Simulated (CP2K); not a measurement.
The O K edge of ethylene glycol was computed by TDDFT (CP2K XAS_TDP, aug-cc-pVDZ, TDA) at these levels: PBE, PBEh(45%) and PBEh(45%) + GW2X. The first three lines of O1 (bonded to C and H) with a strength over 0.0015, energy in eV and strength:

| run | first | second | third |
| --- | --- | --- | --- |
| 1 | 530.19 (0.015) | 531.89 (0.022) | 532.21 (0.007) |
| 2 | 535.58 (0.015) | 537.29 (0.022) | 537.61 (0.007) |
| 3 | 510.55 (0.002) | 511.36 (0.002) | 513.04 (0.002) |

Question: Which run is which?

Run 1: PBEh(45%) (45 % exact exchange). Run 2: PBEh(45%) + GW2X (45 % exact exchange). Run 3: PBE (0 % exact exchange). Self-interaction lifts the core level, so the uncorrected lines rise with the share of exact exchange. The GW2X run keeps the spacings of its parent: 1.71 eV between the first two lines in run 2, 1.70 eV in run 1. Its shift is +5.39 eV, since the Kohn–Sham level at this share of exchange lies that far above the quasiparticle level.

Run times and hardware (CP2K, core-level spectrum, C2H6O2, 10 atoms, basis aug-cc-pVDZ), all on 2 threads of Arm Neoverse V1, shared host:

| level | runs | wall time |
| --- | --- | --- |
| PBEh(45%), all-electron | 2 | 15 to 45 s each |
| PBE, all-electron | 1 | 31 s |

[Hosts, paths, dates, database ids (printed as entryN), source tags and the programs' standing remarks are cut or masked in the printed files.]
